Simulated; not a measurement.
# Angle-resolved view of BN on SnS2, part 5 of 5

Wanted: the spectral function of BN on SnS2 in each sheet's zone. Spin–orbit coupling is left out of the bands unless a step names it.

DFT, PBEsol, plane-wave PAW, default files, scalar-relativistic (the session's first sound run).

So far, gap on the k-mesh (eV): step 2 (relaxing the atoms, PBEsol) 0.793; step 3 (effective bands, PBEsol) 0.789; step 4 (unfolding onto the lower sheet, PBEsol) 0.789; step 5 (with r²SCAN, r2SCAN) 1.00.

## (6) Other settings

This step: DFT, PBEsol, plane-wave PAW, default files, scalar-relativistic; changed: basis.xc_grid = 1, scf.occupations.method = "tetrahedron_uncorrected".

Some settings are changed to see whether the read-outs move.

Contents of input.yaml:

```yaml
crystal:
  lattice:
    - [7.428406258, 0.0, 0.0]
    - [-3.714203129, 6.4331885291, 0.0]
    - [0.0, 0.0, 20.272064295]
  atoms:
    - { symbol: "N", position: [0.0556669683, 0.2778257068, 0.6511759459] }
    - { symbol: "N", position: [0.055541072, 0.6110665775, 0.6503747329] }
    - { symbol: "N", position: [0.0555410749, 0.9444589251, 0.6503750861] }
    - { symbol: "N", position: [0.3889124442, 0.2778093178, 0.6539016974] }
    - { symbol: "N", position: [0.3889123989, 0.6110876011, 0.6539020328] }
    - { symbol: "N", position: [0.3889334225, 0.944458928, 0.6503747329] }
    - { symbol: "N", position: [0.7221743074, 0.2778256926, 0.6511752516] }
    - { symbol: "N", position: [0.7221906822, 0.6110875558, 0.6539016974] }
    - { symbol: "N", position: [0.7221742932, 0.9443330317, 0.6511759459] }
    - { symbol: B, position: [0.1668082223, 0.1667390791, 0.6516554666] }
    - { symbol: B, position: [0.1668082231, 0.5000538768, 0.6516553886] }
    - { symbol: B, position: [0.1666717675, 0.8333282325, 0.6501832082] }
    - { symbol: B, position: [0.4999461166, 0.1667390911, 0.6516550542] }
    - { symbol: B, position: [0.5000050731, 0.4999949269, 0.6542432122] }
    - { symbol: B, position: [0.4999461232, 0.8331917769, 0.6516553886] }
    - { symbol: B, position: [0.8333384248, 0.1666615752, 0.6504553231] }
    - { symbol: B, position: [0.8332609089, 0.5000538834, 0.6516550542] }
    - { symbol: B, position: [0.8332609209, 0.8331917777, 0.6516554666] }
    - { symbol: S, position: [0.3328352103, 0.1656686422, 0.4930229468] }
    - { symbol: S, position: [0.3328353076, 0.6671646924, 0.4930228974] }
    - { symbol: S, position: [0.8333339883, 0.1666660117, 0.4931077179] }
    - { symbol: S, position: [0.8343313578, 0.6671647897, 0.4930229468] }
    - { symbol: Sn, position: [0.1665920685, 0.3332950648, 0.4219744555] }
    - { symbol: Sn, position: [0.1666672756, 0.8333327244, 0.4214823398] }
    - { symbol: Sn, position: [0.6667048965, 0.3332951035, 0.4219744974] }
    - { symbol: Sn, position: [0.6667049352, 0.8334079315, 0.4219744555] }
    - { symbol: S, position: [-0.0002653095, 0.0002653095, 0.350507314] }
    - { symbol: S, position: [-0.0002654364, 0.4994674651, 0.3505073258] }
    - { symbol: S, position: [0.5005325349, 0.0002654364, 0.3505073258] }
    - { symbol: S, position: [0.5000006982, 0.4999993018, 0.3507972918] }
kpoints:
  mp_grid: { grid: [6, 6, 1] }
scf:
  occupations: { method: tetrahedron_uncorrected }
  n_extra_bands: 24
hamiltonian:
  xc: pbesol
  pseudopotentials: { kind: paw }
output:
  forces: true
  write_potential: true
  volumetric_format: []
  dos:
    projected:
      site_lists:
        upper: [0, 1, 2, 3, 4, 5, 6, 7, 8, 9, 10, 11, 12, 13, 14, 15, 16, 17]
        lower: [18, 19, 20, 21, 22, 23, 24, 25, 26, 27, 28, 29]
    de: 0.05
    e_range: [-30, 12]
    method: { smearing: { sigma: 0.12, scheme: gaussian } }
efield:
  axis: 3
  dipole_correction: true
basis:
  xc_grid: 1
```

The run is started by

```bash
$ dft run input.yaml --threads 4 --pin off --max-ram 14336MiB --backend cpu --events-out ev --progress --plain --runs-dir out
```

Numbers of over 12 decimals in the logs are rounded to 6 here.

The log of the run:

```text
[...]
Crystal: 30 atoms, lattice volume = 968.768 Å³
Basis set: ecut = 420 eV, 18895 PW (Γ)
Bands: 112, of which v1, the nominal top of the filled ones, is band 88 counted from 1 (87 counted from 0)
Symmetry: 6 space group operations
[...]
k-points: 7 of 36 (time reversal used)
[...]
SCF iter   1: F=—  HF=-35687.007568 eV  |F-HF|=—  |Δ(HF+E_count)|=         —  Δρ=4.65e-3  dr2=3.57e-1  ethr=1.77e-3  p=0.214 e·Å  D=4.00e-2 V/Å  ΔV_dip=-0.81 eV  dr2_dipole=1.66e-4  V_vac-E_F(+/−)=5.51/6.30 eV  ⟨swp⟩=9.3  Hψ=4267  notcnv=0  defer=56
[...]
SCF iter   9: F=-35686.901515 eV  HF=-35686.901515 eV  |F-HF|=4.59e-9  |Δ(HF+E_count)|=   1.02e-6  Δρ=1.70e-6  dr2=1.68e-8  ethr=5.68e-11  p=0.061 e·Å  D=1.14e-2 V/Å  ΔV_dip=-0.23 eV  dr2_dipole=5.74e-11  V_vac-E_F(+/−)=5.88/6.11 eV  ⟨swp⟩=19.4  Hψ=7546  notcnv=0
SCF 1 converged in 9 iterations: F = -35686.901515 eV  dr2 = 1.68e-8
[...]
SCF converged after 9 iterations
Stability not checked: this state was not tested for a lower state beside it, because the mixer in use, unlike msr1, does not test its closes by its own steps (another_mixer; see scf.mixing.algorithm and scf.lower_state_search)
Free energy (F): -35686.901515 eV
[...]
Internal energy: -35686.901515 eV  (E = F + TS)
E sigma→0 (E₀):  -35686.901515 eV
Fermi energy:    -0.566808 eV
Dipole field:    D = 0.011369 V/Å  (p = 0.060864 e·Å, saw-weighted, corrected)
Work function:   Φ+ = 5.8797 eV   Φ− = 6.1101 eV
[...]
--- Forces (eV/Å), atoms counted from 1 ---
  atom   1  N      0.00039192     0.00022627     0.02436434
  atom   2  N     -0.00000000     0.00488975     0.02074781
  atom   3  N      0.00423465    -0.00244488     0.02074781
  atom   4  N     -0.00000000    -0.00025913     0.02575032
  atom   5  N     -0.00022441     0.00012956     0.02575032
  atom   6  N     -0.00423465    -0.00244488     0.02074781
  atom   7  N     -0.00039192     0.00022627     0.02436434
  atom   8  N      0.00022441     0.00012956     0.02575032
  atom   9  N     -0.00000000    -0.00045254     0.02436434
  atom  10  B     -0.00077851     0.00092088     0.02950408
  atom  11  B      0.00040825    -0.00113465     0.02950408
  atom  12  B      0.00000000     0.00000000     0.03273841
  atom  13  B      0.00077851     0.00092088     0.02950408
  atom  14  B      0.00000000     0.00000000     0.03947606
  atom  15  B      0.00118676     0.00021377     0.02950408
  atom  16  B      0.00000000     0.00000000     0.02248340
  atom  17  B     -0.00040825    -0.00113465     0.02950408
  atom  18  B     -0.00118676     0.00021377     0.02950408
  atom  19  S      0.00000000    -0.00138175    -0.01385553
  atom  20  S     -0.00119663     0.00069088    -0.01385553
  atom  21  S      0.00000000     0.00000000    -0.00951137
  atom  22  S      0.00119663     0.00069088    -0.01385553
  atom  23  Sn     0.00072637     0.00041937    -0.05566156
  atom  24  Sn    -0.00000000    -0.00000000    -0.05543944
  atom  25  Sn    -0.00072637     0.00041937    -0.05566156
  atom  26  Sn    -0.00000000    -0.00083874    -0.05566156
  atom  27  S     -0.00023888     0.00013792    -0.05195868
  atom  28  S     -0.00000000    -0.00027584    -0.05195868
  atom  29  S      0.00023888     0.00013792    -0.05195868
  atom  30  S     -0.00000000    -0.00000000    -0.05342687
  max |Σ_I F_I| component: 1.50e-3 eV/Å
--- Band table (eV; the first three rows and the last of 7) ---
  k-point 0: bands = [... 84 lower, -1.5108, -1.5108, -0.5668, -0.5668, 0.2227, 0.2227, 0.2338, 0.9231, ... 20 higher]
  k-point 1: bands = [... 84 lower, -1.5672, -1.4220, -0.7219, -0.7167, 0.3512, 0.5219, 0.5313, 1.2326, ... 20 higher]
  k-point 2: bands = [... 84 lower, -1.4993, -1.3769, -1.1051, -1.0917, 0.6963, 1.1047, 1.1163, 1.4760, ... 20 higher]
  k-point 6: bands = [... 84 lower, -1.5322, -1.3381, -1.2601, -1.2582, 1.4227, 1.4655, 1.4750, 1.5015, ... 20 higher]
```

Run time: 23 s. Hardware: 4 threads of Arm Neoverse V2, shared host; peak memory 2.3 GiB.

This step gave:

| Quantity | Value |
| --- | --- |
| free energy | -35686.9015 eV |
| Fermi energy | -0.5668 eV |
| gap on the k-mesh | 0.7895 eV |
| ionisation potential, upper face | 5.880 eV |
| upper vacuum level less the lowest empty level (Kohn–Sham affinity) | 5.090 eV |
| ionisation potential, lower face | 6.110 eV |

Maxima picked by a test of local sharpness, so broad peaks and shoulders can be missing; peaks within 0.45 eV of a curve's cut are left out. Valence peaks, by row:

| photon energy (eV) | binding energy (eV) | height (% of the maximum within 13 eV) | main shell | its share (%) |
| --- | --- | --- | --- | --- |
| 21.2 | 8.25 | 42.14 | N 2p | 78.93 |
| 21.2 | 4.55 | 84.88 | N 2p | 65.54 |
| 21.2 | 4 | 89.37 | N 2p | 66.48 |
| 21.2 | 3.3 | 80.66 | N 2p | 61.12 |
| 21.2 | 2.7 | 79.81 | N 2p | 60.13 |
| 21.2 | 1.15 | 100 | N 2p | 48.26 |
| 100 | 21.4 | 100.3 | Sn 4d | 98.46 |
| 100 | 14.75 | 52.83 | N 2s | 82.24 |
| 100 | 11.85 | 22.41 | S 3s | 77.75 |
| 100 | 8.25 | 45.25 | N 2p | 73.79 |
| 100 | 4.6 | 77.47 | N 2p | 71.85 |
| 100 | 3.95 | 80.59 | N 2p | 73.79 |
| 100 | 3.25 | 73.12 | N 2p | 67.28 |
| 100 | 2.7 | 73.5 | N 2p | 65.52 |
| 100 | 1.15 | 100 | S 3p | 48.47 |
| 150 | 21.4 | 11.83 | Sn 4d | 86.24 |
| 150 | 14.7 | 52.25 | N 2s | 86.88 |
| 150 | 11.85 | 28.27 | S 3s | 84.83 |
| 150 | 8.2 | 32.13 | N 2p | 65.35 |
| 150 | 4.6 | 59.58 | N 2p | 59.15 |
| 150 | 3.95 | 61.5 | N 2p | 61.21 |
| 150 | 3.25 | 60.36 | N 2p | 51.61 |
| 150 | 2.7 | 62.19 | N 2p | 49.03 |
| 150 | 1.1 | 100 | S 3p | 67.57 |
| 1487 | 21.4 | 876.3 | Sn 4d | 99.79 |
| 1487 | 14.5 | 48.26 | N 2s | 60.35 |
| 1487 | 11.85 | 100 | S 3s | 84.55 |
| 1487 | 7.35 | 34.65 | Sn 5s | 49.74 |
| 1487 | 4.65 | 32.43 | S 3p | 33.79 |
| 1487 | 2.75 | 37.27 | S 3p | 51.62 |
| 1487 | 1.1 | 58.77 | S 3p | 84.23 |
| 5415 | 21.4 | 336.5 | Sn 4d | 99.57 |
| 5415 | 11.85 | 100 | S 3s | 86.33 |
| 5415 | 7.35 | 45.61 | Sn 5s | 76.65 |
| 5415 | 4.7 | 24.25 | Sn 5p | 44.93 |
| 5415 | 3.2 | 24.32 | Sn 5p | 51.34 |
| 5415 | 1.15 | 18.71 | S 3p | 66.3 |

Spectra as before, but with a recipe of its own (widths, and in some runs the light), which changes peak heights and what is resolved: Gaussian 0.3 eV, Lorentzian 0.2 eV plus 0.05 times the binding energy, linear light, analyser at 30°, emission 30° from the normal, Fermi edge at 300 K; some photon energies differ too.

Side by side:

| quantity | this run | base run | difference |
| --- | --- | --- | --- |
| ionisation potential, upper face (eV) | 5.8797 | 5.8799 | -2.0e-4 |
| upper vacuum level less the lowest empty level (Kohn–Sham affinity) (eV) | 5.0902 | 5.0904 | -2.0e-4 |
| gap on the k-mesh (eV) | 0.78950 | 0.78944 | 6.0e-5 |

The ionisation potential, upper vacuum level less the lowest empty level (Kohn–Sham affinity) and gap on the k-mesh move by 0.00 eV at most against the base run, so this change doesn't matter for them.

## (7) Outcome

| Item | Value |
| --- | --- |
| least gap of the main run, on its meshes and path | 0.79 eV |
| ionisation potential, upper and lower face | 5.88 and 6.11 eV |
| strongest listed peak within 13 eV of the zero, at 1486.7 eV | 11.8 eV binding, mostly S 3s |
| strongest listed peak within 13 eV of the zero, at 21.2 eV | 1.2 eV binding, led by S 3p |

BN on SnS2 has a gap of 0.79 eV. At 21.2 eV the valence spectrum has its highest listed peaks within 10.2 eV at 1.2 eV (mixed, S 3p leading), 2.7 eV (N 2p), 3.3 eV (N 2p), 4.0 eV (N 2p) and 4.6 eV (N 2p). At 1486.7 eV the valence spectrum has its highest listed peaks within 13 eV at 1.1 eV (S 3p), 2.7 eV (S 3p), 4.7 eV (mixed, S 3p leading), 7.4 eV (Sn 5s) and 11.8 eV (S 3s), and the deeper Sn 4d line at 21.4 eV is higher still (without the spin–orbit splitting that a measurement shows). The shell named is the one with most of the intensity, cross sections included, not always the one with most states there. In the main run, from 1486.7 eV towards hard X-rays the S 3s share grows by 15 points, as its cross section falls more slowly with photon energy than those of the shells it gains on. With unfolded onto the lower sheet's zone, the ionisation potential stays within 0.02 eV. With r²SCAN, the ionisation potential moves from 5.88 to 6.04 eV. Semilocal functionals put filled localised shells such as Sn 4d too near the top of the filled states. Spin–orbit coupling is left out, which matters for the heavy atoms here. Semilocal Kohn–Sham gaps are too small. Each sheet is strained by 1.02 % to share the cell, which shifts its band edges from those of the free sheet. Unfolded onto one sheet's zone, the other sheet's bands appear as copies of varying weight, since they don't share its period.

[Logs are printed without paths, hosts, clocks, repeated set-up lines and the standing remarks that a program may print on its own settings, such as how far it seeks lower states.]

[Hosts, paths, dates, database ids (printed as entryN), source tags and the programs' standing remarks are cut or masked in the printed files.]

[Maps of the electrostatic potential energy from the program leave out the sawtooth potential of an applied field or a dipole correction, so their vacuum need not be flat; work functions include it.]
